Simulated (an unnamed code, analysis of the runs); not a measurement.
# Scatterers in a linear C chain, part 4 of 5

Aim: how strongly do single defects scatter electrons in this chain?

unnamed code; DFT PBE, plane waves, PAW; relaxation of a chain's period (the session's first sound run).

So far, transmission at the energy nearest the Fermi level, one spin: step 4 (transmission, 16 atoms, defect one atom moved sideways, not …) 0.989; step 7 (linear C chain, one C replaced by Ag, defect one C replaced by …) 0.267.

### Step 9. Relaxing the junction, 17 atoms, spin collinear, defect O placed at the side, bridge site

This step: DFT PBE, plane waves, PAW; relaxation of a junction in a chain, ends held (unnamed code).

System of this step: linear C chain, O placed at the side, bridge site. The cell holds 17 atoms: 16 C and 1 O. Cell: a = 7.500 Å, b = 7.500 Å, c = 20.520 Å, α = 90.0°, β = 90.0°, γ = 90.0°. Regions: held atoms, 7 atoms (7 C); free atoms, 10 atoms (9 C and 1 O). Vacuum lies along a and b. The structure's axis is c.

10 atoms at the defect are free to relax, while 7 stay where the perfect chain has them, so that the ends still repeat as a lead.

The input, input.yaml:

```yaml
crystal:
  lattice:
    - [7.5, 0.0, 0.0]
    - [0.0, 7.5, 0.0]
    - [0.0, 0.0, 20.5202488094]
  atoms:
    - { symbol: C, position: [0.5, 0.5, 0.0] }
    - { symbol: C, position: [0.5, 0.5, 0.0625] }
    - { symbol: C, position: [0.5, 0.5, 0.125] }
    - { symbol: C, position: [0.5, 0.5, 0.1875] }
    - { symbol: C, position: [0.5, 0.5, 0.25] }
    - { symbol: C, position: [0.5, 0.5, 0.3125] }
    - { symbol: C, position: [0.5, 0.5, 0.375] }
    - { symbol: C, position: [0.5, 0.5, 0.4375] }
    - { symbol: C, position: [0.5, 0.5, 0.5] }
    - { symbol: C, position: [0.5, 0.5, 0.5625] }
    - { symbol: C, position: [0.5, 0.5, 0.625] }
    - { symbol: C, position: [0.5, 0.5, 0.6875] }
    - { symbol: C, position: [0.5, 0.5, 0.75] }
    - { symbol: C, position: [0.5, 0.5, 0.8125] }
    - { symbol: C, position: [0.5, 0.5, 0.875] }
    - { symbol: C, position: [0.5, 0.5, 0.9375] }
    - { symbol: O, position: [0.5, 0.657630483, 0.534444027], spin: 0.3 }
magnetization:
  spin_polarized: true
kpoints:
  mp_grid: { grid: [1, 1, 3] }
scf:
  occupations: { method: fermi_dirac, width: 0.05 }
hamiltonian:
  xc: pbe
relax:
  constraints: [{ sites: [0, 1, 2, 3, 13, 14, 15] }]
  f_tol: 0.03
  max_steps: 40
```

Run with:

```sh
$ dft run input.yaml --threads 4 --pin off --max-ram 8192MiB --backend cpu --events-out ev --progress --plain --runs-dir out
```

Numbers of over 12 decimals in the logs are rounded to 6 here.

The log of the run:

```text
[...]
Crystal: 17 atoms, lattice volume = 1154.264 Å³
Basis set: ecut = 420 eV, 22613 PW (Γ), exchange–correlation on 108×108×288 points (8 copies of the dense FFT grid, shifted against one another)
Bands: 53, of which v1, the nominal top of the filled ones, is band 35 counted from 1 (34 counted from 0)
Symmetry: 2 space group operations
[...]
k-points: 2 of 3 (time reversal used)
[...]
Starting moments: Σ|m| = 0.3 μB on 1 of 17 sites
[...]
SCF iter   1: F=—  HF=-4575.088365 eV  |F-HF|=—  |Δ(HF+E_count)|=         —  Δρ=2.62e-2 (↑2.57e-2 ↓2.62e-2)  dr2=3.08e1  dr2_m=4.71e-2  M=0.001 μB ∫|m|=0.136 μB  β_m=0.30  ethr=3.10e-3  ⟨swp⟩=5.0  Hψ=900  notcnv=0  defer=20
[...]
spin=Collinear: Resta preconditioning applied to the charge; magnetization (m = ρ↑ − ρ↓) channel mixes plain (no charge-response kernel on spin).
SCF iter   2: F=—  HF=-4566.746044 eV  |F-HF|=—  |Δ(HF+E_count)|=    8.34e0  Δρ=1.65e-2 (↑1.56e-2 ↓1.65e-2)  dr2=1.27e1  dr2_m=3.25e-2  M=0.002 μB ∫|m|=0.084 μB  β_m=0.30  ethr=3.10e-3  ⟨swp⟩=2.0  Hψ=404  notcnv=0  defer=48
[...]
SCF iter  18: F=-4562.707806 eV  HF=-4562.707806 eV  |F-HF|=2.25e-8  |Δ(HF+E_count)|=   3.01e-8  Δρ=1.10e-6 (↑1.10e-6 ↓1.06e-6)  dr2=3.52e-8  dr2_m=1.02e-8  M=0.000 μB ∫|m|=0.001 μB  ethr=3.99e-11  ⟨swp⟩=2.0  Hψ=350  notcnv=0
[...]
SCF 1 converged in 18 iterations: F = -4562.707806 eV  dr2 = 3.52e-8
[...]
relax step   1: F+E_penalty+E_count = -4562.70780552 eV  Δ(F+E_penalty+E_count) = +0.000e0 eV  max|allowed force component| = 6.107e0 eV/Å  Δτ_max = 0.0000 Å  (18 SCF iters, dr2 threshold 2.25e-5 eV, accepted)
[...]
Starting moments: Σ|m| = 0.3 μB on 1 of 17 sites; this step starts from the density that it was given
[...]
SCF iter  12: F=-4563.534616 eV  HF=-4563.534616 eV  |F-HF|=6.95e-7  |Δ(HF+E_count)|=   6.78e-8  Δρ=4.36e-6 (↑4.36e-6 ↓2.02e-6)  dr2=7.79e-7  dr2_m=6.07e-8  M=0.000 μB ∫|m|=0.001 μB  ethr=8.71e-10  ⟨swp⟩=1.0  Hψ=468  notcnv=0
[...]
SCF 2 converged in 12 iterations: F = -4563.534616 eV  dr2 = 7.79e-7
[...]
relax step   2: F+E_penalty+E_count = -4563.53461555 eV  Δ(F+E_penalty+E_count) = -8.268e-1 eV  max|allowed force component| = 2.756e0 eV/Å  Δτ_max = 0.1923 Å  (12 SCF iters, dr2 threshold 1.00e-4 eV, accepted)
[...]
SCF iter  11: F=-4563.903261 eV  HF=-4563.903262 eV  |F-HF|=7.38e-7  |Δ(HF+E_count)|=   4.82e-8  Δρ=4.69e-6 (↑4.69e-6 ↓2.14e-6)  dr2=8.39e-7  dr2_m=6.90e-8  M=0.000 μB ∫|m|=0.001 μB  ethr=1.19e-9  ⟨swp⟩=1.0  Hψ=507  notcnv=0
[...]
SCF 3 converged in 11 iterations: F = -4563.903261 eV  dr2 = 8.39e-7
[...]
relax step   3: F+E_penalty+E_count = -4563.90326104 eV  Δ(F+E_penalty+E_count) = -3.686e-1 eV  max|allowed force component| = 1.027e0 eV/Å  Δτ_max = 0.1944 Å  (11 SCF iters, dr2 threshold 1.00e-4 eV, accepted)
[...]
relax step   4: F+E_penalty+E_count = -4564.04331936 eV  Δ(F+E_penalty+E_count) = -1.401e-1 eV  max|allowed force component| = 8.718e-1 eV/Å  Δτ_max = 0.1938 Å  (12 SCF iters, dr2 threshold 1.00e-4 eV, accepted)
[...]
relax step   5: F+E_penalty+E_count = -4564.09121944 eV  Δ(F+E_penalty+E_count) = -4.790e-2 eV  max|allowed force component| = 3.243e-1 eV/Å  Δτ_max = 0.2000 Å  (12 SCF iters, dr2 threshold 1.00e-4 eV, accepted)
[...]
relax step   6: F+E_penalty+E_count = -4564.10217148 eV  Δ(F+E_penalty+E_count) = -1.095e-2 eV  max|allowed force component| = 1.210e-1 eV/Å  Δτ_max = 0.0881 Å  (12 SCF iters, dr2 threshold 1.46e-5 eV, accepted)
[...]
relax step   7: F+E_penalty+E_count = -4564.10455786 eV  Δ(F+E_penalty+E_count) = -2.386e-3 eV  max|allowed force component| = 1.429e-2 eV/Å  Δτ_max = 0.0472 Å  (12 SCF iters, dr2 threshold 2.03e-6 eV, accepted)
[...]
relax step   8: F+E_penalty+E_count = -4564.10455790 eV  Δ(F+E_penalty+E_count) = -3.906e-8 eV  max|allowed force component| = 1.419e-2 eV/Å  Δτ_max = 0.0000 Å  (6 SCF iters, accepted)
SCF iter   1: F=—  HF=-4564.150253 eV  |F-HF|=—  |Δ(HF+E_count)|=         —  Δρ=2.42e-3 (↑2.38e-3 ↓2.42e-3)  dr2=1.32e-1  dr2_m=7.58e-4  M=0.000 μB ∫|m|=0.005 μB  β_m=0.30  ethr=1.92e-3  ⟨swp⟩=4.0  Hψ=530  notcnv=0  defer=44
[...]
SCF iter  17: F=-4564.105507 eV  HF=-4564.105507 eV  |F-HF|=1.46e-11  |Δ(HF+E_count)|=  1.10e-10  Δρ=5.89e-8 (↑5.89e-8 ↓5.61e-8)  dr2=2.43e-11  dr2_m=3.21e-11  M=0.000 μB ∫|m|=0.000 μB  ethr=1.00e-12  ⟨swp⟩=1.0  Hψ=500  notcnv=0
[...]
SCF 9 converged in 17 iterations: F = -4564.105507 eV  dr2 = 2.43e-11
relax step   9: F+E_penalty+E_count = -4564.10550653 eV  Δ(F+E_penalty+E_count) = -9.486e-4 eV  max|allowed force component| = 1.511e-2 eV/Å  Δτ_max = 0.0646 Å  (17 SCF iters, accepted)
SCF converged after 17 iterations
Magnetization: 0.0000 μB (35.0000 up, 35.0000 down)
Absolute magnetization: 0.0001 μB (∫|ρ↑−ρ↓|, with the PAW one-centre terms)
[...]
Per-site moments (μB) at R_I (Å): [(1.8546250616203836e-6, 0.529038), (-2.007842105571743e-6, 0.529038), (2.1050102845248413e-6, 0.529038), (-2.3187909881350565e-6, 0.529038), (2.3596948151468823e-6, 0.527663), (-2.526343913463921e-6, 0.527663), (2.4882428938911128e-6, 0.525353), (-2.597229895619867e-6, 0.525353), (2.437410319436683e-6, 0.541288), (-1.4574246908309853e-6, 0.541139), (1.0363480071664794e-6, 0.525529), (-1.1812176648446553e-6, 0.525529), (1.3343331944679897e-6, 0.527984), (-1.4202529749278633e-6, 0.527984), (1.5784935544381737e-6, 0.529038), (-1.7160117311890015e-6, 0.529038), (4.324066596986149e-7, 0.596273)]
Free energy (F): -4564.105507 eV
[...]
Internal energy: -4564.103114 eV  (E = F + TS)
E sigma→0 (E₀):  -4564.104310 eV
Entropy (-TS):   -0.002393 eV (-0.141 meV/atom)
Fermi energy:    -3.613455 eV
[...]
--- Forces (eV/Å), atoms counted from 1 ---
  atom   1  C      0.00000000     0.00704843     0.32499937
  atom   2  C      0.00000000    -0.01479739    -0.34133084
  atom   3  C      0.00000000    -0.03324952     0.41178936
  atom   4  C      0.00000000     0.04237034    -0.07297623
  atom   5  C      0.00000000     0.00306919     0.00753665
  atom   6  C      0.00000000    -0.00610488    -0.00985768
  atom   7  C      0.00000000    -0.00539828    -0.00602119
  atom   8  C      0.00000000     0.01511169    -0.01156025
  atom   9  C      0.00000000    -0.01234887    -0.00035914
  atom  10  C      0.00000000    -0.01262627     0.00460838
  atom  11  C      0.00000000     0.01068086     0.00519890
  atom  12  C      0.00000000    -0.00701708     0.00538616
  atom  13  C      0.00000000    -0.00268041     0.00343381
  atom  14  C      0.00000000     0.12065391    -0.40976314
  atom  15  C      0.00000000    -0.09786006     0.44003841
  atom  16  C      0.00000000    -0.01702364    -0.35219084
  atom  17  O      0.00000000     0.01017832     0.00106700
  max |Σ_I F_I| component: 6.35e-6 eV/Å
--- Relaxed structure (9 steps of the walk, 9 accepted, 0 SCFs on fresh bases) ---
  F+E_penalty+E_count = -4564.10550653 eV   max|allowed force component| = 1.511e-2 eV/Å
  atoms:
    - { symbol: C, position: [0.5, 0.5, 0.0] }
    - { symbol: C, position: [0.5, 0.5, 0.0625] }
    - { symbol: C, position: [0.5, 0.5, 0.125] }
    - { symbol: C, position: [0.5, 0.5, 0.1875] }
    - { symbol: C, position: [0.5, 0.506600, 0.250267] }
    - { symbol: C, position: [0.5, 0.517805, 0.312470] }
    - { symbol: C, position: [0.5, 0.538763, 0.374994] }
    - { symbol: C, position: [0.5, 0.563265, 0.436409] }
    - { symbol: C, position: [0.5, 0.611597, 0.497868] }
    - { symbol: C, position: [0.5, 0.609541, 0.565341] }
    - { symbol: C, position: [0.5, 0.558160, 0.626450] }
    - { symbol: C, position: [0.5, 0.531397, 0.687760] }
    - { symbol: C, position: [0.5, 0.509692, 0.750225] }
    - { symbol: C, position: [0.5, 0.5, 0.812500] }
    - { symbol: C, position: [0.5, 0.5, 0.875] }
    - { symbol: C, position: [0.5, 0.5, 0.9375] }
    - { symbol: O, position: [0.5, 0.779926, 0.532178] }
```

Run time: 59 s. Hardware: 4 threads of Intel Xeon Platinum 8488C (Sapphire Rapids), shared host; peak memory 1.6 GiB; 3.2 min of CPU time.

Relaxation path:

```csv
step,energy less that of the first step (eV),largest force component (eV/Å)
1,0.0000,6.1068
2,-0.8268,2.7560
3,-1.1955,1.0274
4,-1.3355,0.8718
5,-1.3834,0.3243
6,-1.3944,0.1210
7,-1.3968,0.0143
8,-1.3968,0.0142
9,-1.3977,0.0151
```

The run keeps the 2 symmetry operations that it works with, so distortions that break them were not tested.

The atoms that moved most (Å):

```csv
atom,dx,dy,dz,length
O17,0.000,0.917,-0.047,0.918
C9,0.000,0.837,-0.044,0.838
C10,0.000,0.822,0.058,0.824
C8,0.000,0.474,-0.022,0.475
C11,0.000,0.436,0.030,0.437
C7,0.000,0.291,0.000,0.291
C12,0.000,0.235,0.005,0.236
C6,0.000,0.134,-0.001,0.134
```

Numbers from this step:

```
energy at zero smearing : -4564.1043 eV
```

The largest force component on a free atom ends at 0.015 eV/Å, under the limit of 0.03. O ends nearest to C at 1.45 Å and C at 1.45 Å. 3 atoms of the wire itself, hydrogen apart, moved by over 0.45 Å, up to 0.84 Å.

### Step 10. Transmission between the leads, 17 atoms, defect O placed at the side, bridge site

This step: DFT PBE, plane waves, PAW; transmission of a junction in a chain (unnamed code).

The transmission is computed for this geometry in the same way.

The input, input.yaml:

```yaml
crystal:
  lattice:
    - [7.5, 0.0, 0.0]
    - [0.0, 7.5, 0.0]
    - [0.0, 0.0, 20.5202488094]
  atoms:
    - { symbol: C, position: [0.5, 0.5, 0.0] }
    - { symbol: C, position: [0.5, 0.5, 0.0625] }
    - { symbol: C, position: [0.5, 0.5, 0.125] }
    - { symbol: C, position: [0.5, 0.5, 0.1875] }
    - { symbol: C, position: [0.5, 0.5065996646, 0.250266834] }
    - { symbol: C, position: [0.5, 0.5178048461, 0.3124697788] }
    - { symbol: C, position: [0.5, 0.538762584, 0.3749937819] }
    - { symbol: C, position: [0.5, 0.5632649307, 0.4364089646] }
    - { symbol: C, position: [0.5, 0.6115972822, 0.4978678676] }
    - { symbol: C, position: [0.5, 0.609540891, 0.5653409224] }
    - { symbol: C, position: [0.5, 0.5581601466, 0.6264501549] }
    - { symbol: C, position: [0.5, 0.5313965656, 0.6877602659] }
    - { symbol: C, position: [0.5, 0.509692409, 0.750225172] }
    - { symbol: C, position: [0.5, 0.5, 0.8125] }
    - { symbol: C, position: [0.5, 0.5, 0.875] }
    - { symbol: C, position: [0.5, 0.5, 0.9375] }
    - { symbol: O, position: [0.5, 0.7799260497, 0.5321776746] }
kpoints:
  mp_grid: { grid: [1, 1, 6] }
scf:
  occupations: { method: fermi_dirac, width: 0.05 }
hamiltonian:
  xc: pbe
output:
  transmission:
    e_range: [-2, 2]
    de: 0.035
    kmesh: [1, 1]
    reduced_basis: true
    leads: [[15, 0]]
  dos: { projected: true, e_range: [-4, 3] }
  write_potential: true
  write_density: true
  volumetric_format: npy
```

The log of the run:

```text
[...]
Crystal: 17 atoms, lattice volume = 1154.264 Å³
Basis set: ecut = 420 eV, 22613 PW (Γ)
Bands: 52, of which v1, the nominal top of the filled ones, is band 35 counted from 1 (34 counted from 0)
Symmetry: 2 space group operations
[...]
k-points: 4 of 6 (time reversal used)
[...]
SCF iter   1: F=—  HF=-4564.128252 eV  |F-HF|=—  |Δ(HF+E_count)|=         —  Δρ=5.16e-3  dr2=2.99e-1  ethr=1.77e-3  ⟨swp⟩=12.0  Hψ=1341  notcnv=0  defer=19
[...]
SCF iter  11: F=-4564.114605 eV  HF=-4564.114605 eV  |F-HF|=8.62e-8  |Δ(HF+E_count)|=   5.86e-7  Δρ=2.27e-6  dr2=3.67e-8  ethr=1.43e-10  ⟨swp⟩=22.5  Hψ=1438  notcnv=0
SCF 1 converged in 11 iterations: F = -4564.114605 eV  dr2 = 3.67e-8
[...]
transmission: 26 of 156 steps passed
transmission: 52 of 156 steps passed
[...]
transmission: 156 of 156 steps passed
[...]
SCF converged after 11 iterations
Free energy (F): -4564.114605 eV
[...]
Internal energy: -4564.113160 eV  (E = F + TS)
E sigma→0 (E₀):  -4564.113883 eV
Entropy (-TS):   -0.001444 eV (-0.085 meV/atom)
Fermi energy:    -3.615909 eV
[...]
--- Band table (eV) ---
  k-point 0: bands = [... 31 lower, -5.7218, -5.0977, -4.3603, -3.8758, -3.3325, -3.2885, -1.7239, -1.1780, ... 13 higher]
  k-point 1: bands = [... 31 lower, -5.6676, -5.0870, -4.4132, -4.0133, -3.2363, -3.1522, -1.7668, -1.4613, ... 13 higher]
  k-point 2: bands = [... 31 lower, -5.5630, -5.0599, -4.5178, -4.2066, -3.1346, -2.8245, -1.8656, -1.8542, ... 13 higher]
  k-point 3: bands = [... 31 lower, -5.5101, -5.0423, -4.5715, -4.2897, -3.0837, -2.5920, -2.1218, -1.8996, ... 13 higher]
--- Transmission ---
  basis      : 497 plane waves across, 26 finite elements along
  points     : 1, standing for a mesh of 1 x 1
[...]
filled         : 101.4 meV over the level at which it is neutral
    channels       : 2.000000e0 a spin
[...]
junction   : crystal 0 to crystal 0, 0.11 to 19.35 Å
    transmission   : 5.899915e-1 a spin
[...]
conductance    : 8.1418e13 S/m² at 300 K (8.1439e13 on every other energy)
[...]
resistance     : 8.6524e-3 Ω µm² beyond half of each lead's own
```

The job ended after 16 s (4 threads; peak memory 1.4 GiB; 54 s of CPU time).

This step gave:

```
energy at zero smearing                                      : -4564.1139 eV
transmission at the energy nearest the Fermi level, one spin : 0.5900
step of the lead's Hamiltonian                               : 1.4 meV
conductance of the junction                                  : 0.5911 G₀
```

Table of transmission, one spin by energy, zero at the Fermi level:

```csv
energy (eV),"transmission, one spin"
-2.00,0.124
-1.90,0.108
-1.79,0.0950
-1.69,0.0870
-1.58,0.0844
-1.48,0.0883
-1.37,0.0995
-1.23,0.126
-1.12,0.155
-1.02,0.190
-0.92,0.231
-0.81,0.275
-0.70,0.322
-0.60,0.369
-0.49,0.414
-0.39,0.458
-0.28,0.498
-0.18,0.535
-0.07,0.569
-0.01,0.590
0.07,0.609
0.17,0.635
0.28,0.658
0.38,0.678
0.48,0.696
0.59,0.712
0.69,0.725
0.80,0.736
0.91,0.746
1.01,0.755
1.11,0.762
1.22,0.768
1.36,0.774
1.47,0.778
1.57,0.781
1.68,0.784
1.78,0.786
1.89,0.787
1.99,0.788
```

The open channels of the lead, one spin stays at 2 for energy from -2 to 1.99 eV.

Projected DOS an atom over height of the atomic layer and energy from the Fermi level.  broadened by a Gaussian of 0.15 eV, since few k-points sample the long cell.

Values in states/eV, 12 rows by 16 columns, each cell a mean:
```
0.04 0.05 0.05 0.04 0.05 0.04 0.05 0.05 0.04 0.05 0.04 0.05 0.04 0.05 0.04 0.05
0.16 0.17 0.18 0.16 0.18 0.16 0.18 0.17 0.17 0.18 0.16 0.19 0.15 0.19 0.15 0.19
0.31 0.31 0.29 0.33 0.28 0.33 0.29 0.32 0.29 0.28 0.35 0.27 0.35 0.26 0.34 0.28
0.07 0.07 0.07 0.07 0.08 0.07 0.08 0.08 0.09 0.09 0.07 0.08 0.06 0.08 0.06 0.08
0.25 0.26 0.25 0.26 0.25 0.26 0.25 0.27 0.41 0.38 0.27 0.25 0.26 0.25 0.26 0.25
0.22 0.22 0.16 0.25 0.15 0.24 0.16 0.22 0.15 0.14 0.25 0.13 0.28 0.12 0.28 0.14
0.25 0.23 0.15 0.29 0.13 0.27 0.15 0.25 0.40 0.37 0.25 0.14 0.31 0.09 0.33 0.11
0.18 0.21 0.37 0.12 0.36 0.19 0.28 0.26 0.16 0.14 0.30 0.24 0.19 0.38 0.07 0.41
0.17 0.20 0.39 0.11 0.35 0.22 0.22 0.30 0.29 0.25 0.33 0.17 0.25 0.35 0.07 0.44
0.38 0.33 0.10 0.38 0.28 0.16 0.38 0.23 0.16 0.14 0.27 0.38 0.12 0.32 0.37 0.06
0.40 0.35 0.11 0.39 0.33 0.15 0.38 0.28 0.19 0.16 0.33 0.36 0.12 0.37 0.37 0.07
0.17 0.24 0.70 0.46 0.14 0.49 0.63 0.25 0.22 0.19 0.29 0.69 0.44 0.11 0.53 0.72
```
Columns: height of the atomic layer (Å) from 0 to 19.2 (not evenly spaced); rows upwards: energy from the Fermi level (eV) from -3.98 to 1.47.

The conductance is 0.591 G₀, with 2 channels a spin open in the lead. The lead's Hamiltonian steps by 1.4 meV, which the program lets pass, though it counts in the error estimate. The largest term of the program's error estimate is 5 %.

### Step 11. Landauer integrals, 17 atoms

This step: Landauer integrals over the computed T(E), interpolated linearly between its energies (analysis of the runs above).

Numbers from this step:

- conductance at 300 K, interpolated from T(E): 0.5910 G₀
- thermopower at 300 K: -3.506 μV/K
- Lorenz number over L0: 0.9971

T(E) held rigid; rough near sharp steps of T(E). The conductance at 300 K by shift of the leads' level:

```csv
shift of the leads' level (eV),conductance at 300 K (G₀)
-1.65,0.0861
-1.55,0.0856
-1.40,0.0964
-1.30,0.112
-1.20,0.134
-1.10,0.163
-0.95,0.217
-0.85,0.258
-0.75,0.302
-0.65,0.346
-0.50,0.412
-0.40,0.453
-0.30,0.492
-0.15,0.545
-0.05,0.577
0.05,0.605
0.15,0.630
0.30,0.663
0.40,0.682
0.50,0.698
0.65,0.719
0.75,0.731
0.85,0.741
0.95,0.750
1.10,0.761
1.20,0.767
1.30,0.772
1.40,0.776
1.55,0.781
1.65,0.783
```

T(E) held rigid; rough near sharp steps of T(E). Thermopower at 300 K against shift of the leads' level:

```csv
shift of the leads' level (eV),thermopower at 300 K (μV/K)
-1.65,2.77
-1.55,-2.08
-1.45,-7.08
-1.40,-9.26
-1.30,-12.5
-1.20,-14.1
-1.10,-14.3
-1.05,-14.1
-0.95,-13.2
-0.85,-12.0
-0.75,-10.7
-0.65,-9.38
-0.60,-8.74
-0.50,-7.57
-0.40,-6.51
-0.30,-5.59
-0.20,-4.78
-0.15,-4.43
-0.05,-3.79
0.05,-3.24
0.15,-2.78
0.20,-2.57
0.30,-2.21
0.40,-1.89
0.50,-1.62
0.60,-1.39
0.65,-1.29
0.75,-1.10
0.85,-0.935
0.95,-0.794
1.05,-0.671
1.10,-0.615
1.20,-0.515
1.30,-0.428
1.40,-0.353
1.45,-0.319
1.55,-0.259
1.65,-0.207
```

The two levels move by half the bias each and T(E) is held rigid. Table of current from the zero-bias T(E) by bias:

```csv
bias (V),current from the zero-bias T(E) (μA)
0.000,0
0.100,4.58
0.200,9.15
0.300,13.7
0.400,18.3
0.500,22.8
0.600,27.3
0.700,31.7
0.800,36.1
0.900,40.5
1.000,44.8
1.100,49.1
1.200,53.3
1.300,57.5
1.400,61.6
1.500,65.6
1.600,69.6
1.700,73.5
1.800,77.3
1.900,81.1
2.000,84.8
```

The thermopower is -3.51 μV/K. The Lorenz ratio is 1.00, where the Wiedemann-Franz law gives 1. Moving the level by up to 0.1 eV either way gives -4.1 to -3.0 μV/K.

(Continued in part 5 of 5.)

[Logs are printed without paths, hosts, clocks, repeated set-up lines and the standing remarks that a program may print on its own settings, such as how far it seeks lower states.]

[Hosts, paths, dates, database ids (printed as entryN), source tags and the programs' standing remarks are cut or masked in the printed files.]
